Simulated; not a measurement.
**The alpha-In2Se3 ferroelectric layer monolayer under a gate**

Wanted: Fermi level and gate voltage of the alpha-In2Se3 ferroelectric layer monolayer as it is charged.

Method: plane-wave DFT, PBEsol-D3(BJ), built-in PAW.

## 1. Set-up

The cell holds 5 atoms: 3 Se and 2 In. Cell: a = 4.100 Å, b = 4.100 Å, c = 45.044 Å, α = 90.0°, β = 90.0°, γ = 120.0°. Vacuum lies along c.

## 2. Relaxation

The starting cell is a guess, so the in-plane lattice and the atoms are relaxed first, with the slab cut off from its images along the normal.

input.yaml

```yaml
crystal:
  lattice:
    - [4.1, 0.0, 0.0]
    - [-2.05, 3.5507041555, 0.0]
    - [0.0, 0.0, 45.0437093843]
  atoms:
    - { symbol: Se, position: [0.0, 0.0, 0.4218125074] }
    - { symbol: In, position: [0.3333333333, 0.6666666667, 0.4524483434] }
    - { symbol: Se, position: [0.3333333333, 0.6666666667, 0.510614068] }
    - { symbol: In, position: [0.6666666667, 0.3333333333, 0.5504366697] }
    - { symbol: Se, position: [0.0, 0.0, 0.5781874926] }
  periodic: [true, true, false]
kpoints:
  mp_grid: { grid: [12, 12, 1] }
hamiltonian:
  xc: pbesol
  dispersion: d3bj
scf:
  occupations: { method: fermi_dirac, width: 0.05 }
  convergence: { dr2_threshold: 1.0e-09 }
relax:
  f_tol: 0.004
  max_steps: 90
  cell: {}
output:
  write_potential: true
  write_density: true
  volumetric_format: npy
```

On the command line:

```sh
dft run input.yaml --threads 4 --pin off --max-ram 12288MiB --backend cpu --events-out ev --progress --plain --runs-dir out
```

Numbers of over 12 decimals in the logs are rounded to 6 here.

The log of the run:

```text
Warning: relax.cell: scf.convergence.dr2_threshold = 1e-9 eV is looser than the 1.72124132101e-10 eV advised for a relaxation that steers and ends on the stress (1e-10 eV for each atom of the cell: 5, times the square of relax.cell.stress_2d_tol = 0.05 N/m over 17.0 Å (the atoms' height at the walk's start and 5 Å past either face), 2.934e-2 GPa, over a crystal's default 0.05). What an SCF threshold leaves in a stress goes as its square root, and in the free energy as the threshold itself, and one threshold admits the most on a small cell: [figures from the program's tests cut] Set scf.convergence.dr2_threshold to 1.72124132101e-10 eV or tighter. [rest of the remark cut]
Engine: dft, aarch64-unknown-linux-gnu
Pseudopotentials: kind: paw
Pseudopotential: Se, paw, valence charge 16, recommended cutoff 420 eV (normal), Se.paw
Pseudopotential: In, paw, valence charge 13, recommended cutoff 420 eV (normal), In.paw
Functional definition: PBEsol
  exchange = pbesol_x
  correlation = pbesol_c
Crystal: 5 atoms, lattice volume = 655.741 Å³
Basis set: ecut = 420 eV, 12739 PW (Γ), exchange–correlation on 60×60×640 points (8 copies of the dense FFT grid, shifted against one another)
Bands: 45, of which v1, the nominal top of the filled ones, is band 37 counted from 1 (36 counted from 0)
Symmetry: 6 space group operations
Space group: P3m1 (ITA 156), of the structure as read, at distance tolerance 8.7e-5 Å
k-points: 19 of 144 (time reversal used)
Non-local potential: Se, projectors of the file, l = 0: 2, l = 1: 2, l = 2: 3, l = 3: 1
Non-local potential: In, projectors of the file, l = 0: 2, l = 1: 2, l = 2: 2, l = 3: 2
PAW form: soft (Blöchl's): semilocal exchange-correlation on the pseudo side does not see the compensation charge
PAW frozen core: Se, regenerated for the run's functional, and the local potential with it (the file was generated under x = pbe(κ = 0.804, μ = 0.219515), c = pbe(β = 0.066725))
PAW frozen core: In, regenerated for the run's functional, and the local potential with it (the file was generated under x = pbe(κ = 0.804, μ = 0.219515), c = pbe(β = 0.066725))
PAW one-centre angular grid: Se, 590 points (default); XC on 64 Gauss nodes
PAW one-centre angular grid: In, 590 points (default); XC on 64 Gauss nodes
Initial density: superposition of atomic densities (neutral atoms: chi_scale 0, normalization atom), corrected by the library's trained network
Initial wavefunctions: pseudopotential atomic-orbital guess
Functional: x = pbesol(κ = 0.804, μ = 0.123457), c = pbesol(β = 0.046)
SCF iter   1: F=—  HF=-27326.659727 eV  |F-HF|=—  |Δ(HF+E_count)|=         —  Δρ=1.79e-3  dr2=1.23e-1  ethr=1.77e-3  ⟨swp⟩=12.7  Hψ=4669  notcnv=0  defer=19
preconditioner: auto → Resta (q_TF=auto, 1.897 Å⁻¹)  ε∞=1.5  [insulator: Δε(μ)=0.860 eV  Ē_g=13.423 eV  σ=0.050 eV  W_gap=1.00  n_scr=80 (ndim 8)  ℏωp=9.6 eV  f_vac=0.765  D(μ)=0.00/eV (n_scr^D=0)  ε∞_Penn≈1.5  vacuum switching on, ρ_ref=1.3e-2 e/Å³]
SCF iter   2: F=—  HF=-27326.717693 eV  |F-HF|=—  |Δ(HF+E_count)|=   5.80e-2  Δρ=2.70e-3  dr2=9.52e-1  ethr=1.66e-4  ⟨swp⟩=4.9  Hψ=1798  notcnv=0  defer=49
SCF iter   3: F=—  HF=-27326.647495 eV  |F-HF|=—  |Δ(HF+E_count)|=   7.02e-2  Δρ=6.74e-4  dr2=4.16e-2  ethr=1.66e-4  ⟨swp⟩=4.4  Hψ=1419  notcnv=0  defer=54
SCF iter   4: F=—  HF=-27326.644487 eV  |F-HF|=—  |Δ(HF+E_count)|=   3.01e-3  Δρ=3.37e-4  dr2=2.75e-3  ethr=5.62e-5  ⟨swp⟩=2.5  Hψ=1093  notcnv=0  defer=51
SCF iter   5: F=—  HF=-27326.644192 eV  |F-HF|=—  |Δ(HF+E_count)|=   2.95e-4  Δρ=1.48e-4  dr2=1.14e-4  ethr=3.72e-6  ⟨swp⟩=2.8  Hψ=1214  notcnv=0  defer=51
SCF iter   6: F=—  HF=-27326.644285 eV  |F-HF|=—  |Δ(HF+E_count)|=   9.31e-5  Δρ=5.68e-5  dr2=2.90e-5  ethr=1.55e-7  ⟨swp⟩=2.9  Hψ=1593  notcnv=0  defer=51
SCF iter   7: F=—  HF=-27326.644294 eV  |F-HF|=—  |Δ(HF+E_count)|=   9.05e-6  Δρ=1.61e-5  dr2=3.50e-6  ethr=3.91e-8  ⟨swp⟩=3.1  Hψ=1342  notcnv=0  defer=51
SCF iter   8: F=—  HF=-27326.644336 eV  |F-HF|=—  |Δ(HF+E_count)|=   4.22e-5  Δρ=4.93e-6  dr2=2.76e-7  ethr=4.73e-9  ⟨swp⟩=2.8  Hψ=1091  notcnv=0  defer=51
SCF iter   9: F=—  HF=-27326.644336 eV  |F-HF|=—  |Δ(HF+E_count)|=   1.03e-7  Δρ=2.32e-6  dr2=3.13e-8  ethr=3.73e-10  ⟨swp⟩=3.2  Hψ=1470  notcnv=0  defer=51
SCF iter  10: F=—  HF=-27326.644336 eV  |F-HF|=—  |Δ(HF+E_count)|=   8.75e-8  Δρ=6.21e-7  dr2=5.35e-9  ethr=4.22e-11  ⟨swp⟩=2.9  Hψ=1484  notcnv=0  defer=51
SCF iter  11: F=-27326.644336 eV  HF=-27326.644336 eV  |F-HF|=1.23e-9  |Δ(HF+E_count)|=   9.86e-9  Δρ=2.17e-7  dr2=4.16e-10  ethr=1.35e-12  ⟨swp⟩=10.5  Hψ=5764  notcnv=0
SCF 1 converged in 11 iterations: F = -27326.644336 eV  dr2 = 4.16e-10
  greatest PAW one-centre occupation: 1.000 electrons in one spin orbital (limit 2), on the Se atom at site 4 (counted from 0), in its partial waves of l = 2
relax step   1: F+E_penalty+E_count = -27326.64433644 eV  Δ(F+E_penalty+E_count) = +0.000e0 eV  max|allowed force component| = 1.093e0 eV/Å  Δτ_max = 0.0000 Å  P = -4.251 N/m  Ω = 655.741 Å³  fix = [c, alpha, beta]  reactions: c +0.000 N/m  (11 SCF iters, accepted)
Crystal: 5 atoms, lattice volume = 643.003 Å³
Basis set: ecut = 420 eV, 12583 PW (Γ), exchange–correlation on 60×60×640 points (8 copies of the dense FFT grid, shifted against one another)
Initial density: handed on by an earlier stage of this run
Initial wavefunctions: those handed on with the density
iter 1 solved again at ethr=4.15e-4 eV; its pass at ethr=3.10e-3 eV (dr2=3.07e-1 eV) is discarded
SCF iter   1: F=—  HF=-27326.933843 eV  |F-HF|=—  |Δ(HF+E_count)|=         —  Δρ=3.27e-3  dr2=3.07e-1  ethr=4.15e-4  ⟨swp⟩=3.4  Hψ=4957  notcnv=0
preconditioner: auto → Resta (q_TF=auto, 1.903 Å⁻¹)  ε∞=1.5  [insulator: Δε(μ)=0.853 eV  Ē_g=13.662 eV  σ=0.050 eV  W_gap=1.00  n_scr=80 (ndim 8)  ℏωp=9.7 eV  f_vac=0.771  D(μ)=0.00/eV (n_scr^D=0)  ε∞_Penn≈1.5  vacuum switching on, ρ_ref=1.4e-2 e/Å³]
SCF iter   2: F=—  HF=-27327.114122 eV  |F-HF|=—  |Δ(HF+E_count)|=   1.80e-1  Δρ=5.21e-3  dr2=4.15e0  ethr=4.15e-4  ⟨swp⟩=5.7  Hψ=2418  notcnv=0  defer=50  recentre
preconditioner: auto → LDOS  [metal: Δε(μ)=0.021 eV  Ē_g=13.338 eV  σ=0.050 eV  W_gap=0.10  n_scr=80 (ndim 8)  ℏωp=9.7 eV  f_vac=0.770  D(μ)=1.27/eV (n_scr^D=8)  β→1.0]
SCF iter   3: F=—  HF=-27326.916063 eV  |F-HF|=—  |Δ(HF+E_count)|=   1.98e-1  Δρ=2.42e-3  dr2=1.74e-1  ethr=4.15e-4  ⟨swp⟩=5.4  Hψ=1612  notcnv=0  defer=41
SCF iter   4: F=—  HF=-27326.895580 eV  |F-HF|=—  |Δ(HF+E_count)|=   2.05e-2  Δρ=1.13e-3  dr2=1.24e-2  ethr=2.35e-4  ⟨swp⟩=3.6  Hψ=1561  notcnv=0  defer=54
[...]
SCF 3 converged in 11 iterations: F = -27326.948981 eV  dr2 = 4.43e-10
relax step   3: F+E_penalty+E_count = -27326.94898088 eV  Δ(F+E_penalty+E_count) = -5.580e-2 eV  max|allowed force component| = 3.459e-1 eV/Å  Δτ_max = 0.0947 Å  P = -0.275 N/m  Ω = 626.059 Å³  energy of the carried Pulay correction = +1.078e-3 eV  fix = [c, alpha, beta]  reactions: c -0.000 N/m  (11 SCF iters, accepted)
[...]
relax step   4: F+E_penalty+E_count = -27326.96324959 eV  Δ(F+E_penalty+E_count) = -1.427e-2 eV  max|allowed force component| = 7.187e-2 eV/Å  Δτ_max = 0.0593 Å  P = +0.018 N/m  Ω = 616.722 Å³  energy of the carried Pulay correction = +1.435e-3 eV  fix = [c, alpha, beta]  reactions: c +0.000 N/m  (11 SCF iters, accepted)
[...]
relax step   5: F+E_penalty+E_count = -27326.96378796 eV  Δ(F+E_penalty+E_count) = -5.384e-4 eV  max|allowed force component| = 1.368e-2 eV/Å  Δτ_max = 0.0068 Å  P = -0.031 N/m  Ω = 617.246 Å³  energy of the carried Pulay correction = +1.415e-3 eV  fix = [c, alpha, beta]  reactions: c -0.000 N/m  (8 SCF iters, accepted)
[...]
relax step   6: F+E_penalty+E_count = -27326.96381183 eV  Δ(F+E_penalty+E_count) = -2.387e-5 eV  max|allowed force component| = 8.086e-3 eV/Å  Δτ_max = 0.0017 Å  P = +0.014 N/m  Ω = 616.981 Å³  energy of the carried Pulay correction = +1.425e-3 eV  fix = [c, alpha, beta]  reactions: c +0.000 N/m  (7 SCF iters, accepted)
[...]
relax step   7: F+E_penalty+E_count = -27326.96380956 eV  Δ(F+E_penalty+E_count) = +2.269e-6 eV  max|allowed force component| = 2.163e-3 eV/Å  Δτ_max = 0.0004 Å  P = -0.002 N/m  Ω = 617.134 Å³  energy of the carried Pulay correction = +1.419e-3 eV  fix = [c, alpha, beta]  reactions: c -0.000 N/m  (6 SCF iters, accepted)
Basis set: ecut = 420 eV, 12199 PW (Γ), exchange–correlation on 54×54×640 points (8 copies of the dense FFT grid, shifted against one another)
Initial wavefunctions: pseudopotential atomic-orbital guess (no wavefunctions were taken with the density)
iter 1 solved again at ethr=4.32e-7 eV; its pass at ethr=3.10e-3 eV (dr2=3.20e-4 eV) is discarded
SCF iter   1: F=—  HF=-27326.962287 eV  |F-HF|=—  |Δ(HF+E_count)|=         —  Δρ=3.64e-5  dr2=1.40e-6  ethr=4.32e-7  ⟨swp⟩=5.0  Hψ=8010  notcnv=0
preconditioner: auto → Resta (q_TF=auto, 1.916 Å⁻¹)  ε∞=1.5  [insulator: Δε(μ)=0.859 eV  Ē_g=13.772 eV  σ=0.050 eV  W_gap=1.00  n_scr=80 (ndim 8)  ℏωp=9.9 eV  f_vac=0.771  D(μ)=0.00/eV (n_scr^D=0)  ε∞_Penn≈1.5  vacuum switching on, ρ_ref=1.4e-2 e/Å³]
SCF iter   2: F=—  HF=-27326.962334 eV  |F-HF|=—  |Δ(HF+E_count)|=   4.73e-5  Δρ=1.72e-5  dr2=3.60e-7  ethr=1.89e-9  ⟨swp⟩=3.1  Hψ=1978  notcnv=0
SCF iter   3: F=—  HF=-27326.962334 eV  |F-HF|=—  |Δ(HF+E_count)|=   3.87e-7  Δρ=5.11e-6  dr2=1.01e-6  ethr=4.87e-10  ⟨swp⟩=3.3  Hψ=1368  notcnv=0
SCF iter   4: F=—  HF=-27326.962334 eV  |F-HF|=—  |Δ(HF+E_count)|=   2.49e-8  Δρ=3.79e-6  dr2=6.70e-7  ethr=4.87e-10  ⟨swp⟩=2.6  Hψ=1106  notcnv=0
SCF iter   5: F=—  HF=-27326.962334 eV  |F-HF|=—  |Δ(HF+E_count)|=   3.69e-8  Δρ=1.81e-6  dr2=1.14e-7  ethr=4.87e-10  ⟨swp⟩=1.0  Hψ=855  notcnv=0
SCF iter   6: F=—  HF=-27326.962334 eV  |F-HF|=—  |Δ(HF+E_count)|=   6.61e-9  Δρ=5.34e-7  dr2=5.47e-9  ethr=1.54e-10  ⟨swp⟩=2.2  Hψ=1032  notcnv=0
SCF iter   7: F=-27326.962334 eV  HF=-27326.962334 eV  |F-HF|=1.31e-10  |Δ(HF+E_count)|=  1.31e-10  Δρ=1.87e-7  dr2=1.36e-10  ethr=1.35e-12  ⟨swp⟩=12.7  Hψ=6672  notcnv=0
SCF 8 converged in 7 iterations: F = -27326.962334 eV  dr2 = 1.36e-10
relax step   8: F+E_penalty+E_count = -27326.96233420 eV  Δ(F+E_penalty+E_count) = +1.475e-3 eV  max|allowed force component| = 2.063e-3 eV/Å  Δτ_max = 0.0000 Å  P = -0.003 N/m  Ω = 617.134 Å³  fix = [c, alpha, beta]  reactions: c -0.000 N/m  stress off target by 2.91e-3 N/m on what of the cell is left free  SCF on the basis re-selected at this cell (its energy is not comparable with the rows above)  (7 SCF iters)
basis re-selected at this cell: Δ(F+E_penalty+E_count) = +1.475e-3 eV, ΔP = -0.001 N/m vs the last step (what re-selecting the basis moved, of the pressure what is left beyond the Pulay correction that the steps carried, after the strain that the cell walked since its last selection, with what the two solves' SCF thresholds leave and, on support functions, any second-order correction that the steps lacked; it is no measure of the basis error at this ecutwfc). The dense FFT grid was sized anew with the basis: this SCF ran on 27×27×320 points, the steps before it on 30×30×320, so part of this shift can come from that change (see relax.cell in the input reference). [rest of the remark cut]
WARN: The output density's exchange-correlation potential varies sharply where the density is thin. Do not read a vacuum level from v_tot or v_xc, or from such a field of the output density. On a cell that repeats whose density bears no net charge and no dipole along the vacuum's axis use v_es (v_loc + v_h of the components); under efield.dipole_correction with no amplitude use v_es + v_field, which holds any externa [...]
SCF converged after 7 iterations
Free energy (F): -27326.962334 eV
Harris-Foulkes:  -27326.962334 eV  (|F-HF|=1.31e-10)
Internal energy: -27326.962325 eV  (E = F + TS)
E sigma→0 (E₀):  -27326.962329 eV
Entropy (-TS):   -0.000010 eV (-0.002 meV/atom)
Fermi energy:    -5.164865 eV
--- Per-component energies (eV) ---
  E_band       = -2233.556436
  E_kinetic    = 844.090377
  E_local      = -309766.158579  (includes V_loc(G=0)·N_el)
  E_nonlocal   = -1039.571050
  E_hartree    = 154088.741203
  E_xc         = -735.980326
  E_vxc        = -492.910124  (∫ρ·V_xc dr)
  E_paw        = -13774.552781  (= ΣΔE_a)
  E_vpaw       = 43.513577  (= ΣTr[D̂ρ^β])
  E_aug_tail   = -0.001737  (compensation charges beyond the density's cutoff)
  E_ewald      = 143054.146189
  E_disp       = -1.172777  (pairwise vdW)
  E_core_change = 3.497156  (= ΣΔE_core)
  E_smearing   = -0.000010  (= −TS)
  E_closure    = 0.000000  (closes the sum)
  Σ components = -27326.962334   (vs F -27326.962334, Δ=0.00e0)
--- Forces (eV/Å), atoms counted from 1 ---
  atom   1  Se     0.00000000    -0.00000000    -0.00092552
  atom   2  In    -0.00000000     0.00000000    -0.00075089
  atom   3  Se    -0.00000000    -0.00000000     0.00206301
  atom   4  In     0.00000000     0.00000000    -0.00135013
  atom   5  Se     0.00000000     0.00000000     0.00096355
  max |Σ_I F_I| component: 2.47e-8 eV/Å
--- 2D stress c σ (N/m, compression-positive) ---
       -0.002914      -0.000000      -0.000000
       -0.000000      -0.002914       0.000000
       -0.000000       0.000000      -0.000000
  P = ½ c Tr σ = -0.0029 N/m
--- Band table (eV; the first three rows and the last of 19) ---
  k-point 0: bands = [... 33 lower, -6.0865, -6.0865, -5.7202, -5.7202, -4.8018, -3.5172, -2.1524, -1.0462, ... 4 higher]
  k-point 1: bands = [... 33 lower, -6.4471, -6.2582, -6.0057, -5.6740, -4.4339, -3.1563, -1.7882, -1.3347, ... 4 higher]
  k-point 2: bands = [... 33 lower, -6.8468, -6.5955, -6.4105, -5.6611, -3.9071, -2.7774, -1.9338, -1.1743, ... 4 higher]
  k-point 18: bands = [... 33 lower, -8.1457, -7.9550, -7.3295, -6.0920, -3.4274, -3.2162, -1.6959, -1.0402, ... 4 higher]
  the weakly bound empty levels are not read free of the cell's end (no_gap_told)
--- Relaxed structure (7 steps of the walk, 7 accepted, 1 SCFs on fresh bases) ---
  F+E_penalty+E_count = -27326.96233420 eV   max|allowed force component| = 2.063e-3 eV/Å   (the final SCF, on the basis selected at the relaxed cell)
  cell:  # Å, volume = 617.1336 Å³
    - [3.977473, 0, 0]
    - [-1.988736, 3.444592, 0]
    - [0, 0, 45.0437093843]
  atoms:
    - { symbol: Se, position: [-1.4802973661453342e-17, -3.3306690739077814e-17, 0.426365] }
    - { symbol: In, position: [0.333333, 0.666667, 0.454429] }
    - { symbol: Se, position: [0.333333, 0.666667, 0.509920] }
    - { symbol: In, position: [0.666667, 0.333333, 0.546614] }
    - { symbol: Se, position: [-1.4802973661453342e-17, -3.3306690739077814e-17, 0.576170] }
```

It took 1.9 min on 4 threads of Arm Neoverse V1, shared host; peak memory 1.2 GiB; 7.5 min of CPU time.

Step by step:

```csv
step,energy less that of the first step (eV),largest force component (eV/Å),volume (Å³)
1,0.0000,1.0932,655.74
2,-0.2488,0.5127,643.00
3,-0.3046,0.3459,626.06
4,-0.3189,0.0719,616.72
5,-0.3195,0.0137,617.25
6,-0.3195,0.0081,616.98
7,-0.3195,0.0022,617.13
8*,-0.3180,0.0021,617.13
```

Relaxation steps marked * repeat the geometry before them on a plane-wave basis chosen anew for their cell, so energy and pressure can jump there.

The run keeps the 6 symmetry operations that it works with, so distortions that break them were not tested.

```csv
cell as run,before,after,change
a (Å),4.100,3.977,-3.0 %
b (Å),4.100,3.977,-3.0 %
```

The atoms that moved most (Å, along periodic axes as changes of fractional coordinates times the final cell, across vacuum about the mean position):

```csv
atom,dx,dy,dz,length
Se1,0.000,0.000,0.205,0.205
In4,0.000,0.000,-0.172,0.172
Se5,0.000,0.000,-0.091,0.091
In2,0.000,0.000,0.089,0.089
Se3,0.000,0.000,-0.031,0.031
```

The relaxed structure:

```xyz
5
Lattice="3.9775 0.0000 0.0000 -1.9887 3.4446 0.0000 0.0000 0.0000 45.0437" Properties=species:S:1:pos:R:3
Se    0.0000    0.0000   19.2050
In    0.0000    2.2964   20.4692
Se    0.0000    2.2964   22.9687
In    1.9887    1.1482   24.6215
Se    0.0000    0.0000   25.9529
```

The lattice constant a goes from 4.100 to 3.977 Å.

(Part 1 of 3 ends here.)

[Logs are printed without paths, hosts, clocks, repeated set-up lines and the standing remarks that a program may print on its own settings, such as how far it seeks lower states.]

[Hosts, paths, dates, database ids (printed as entryN), source tags and the programs' standing remarks are cut or masked in the printed files.]

[Maps of the electrostatic potential energy from the program leave out the sawtooth potential of an applied field or a dipole correction, so their vacuum need not be flat; planar profiles and work functions include it.]
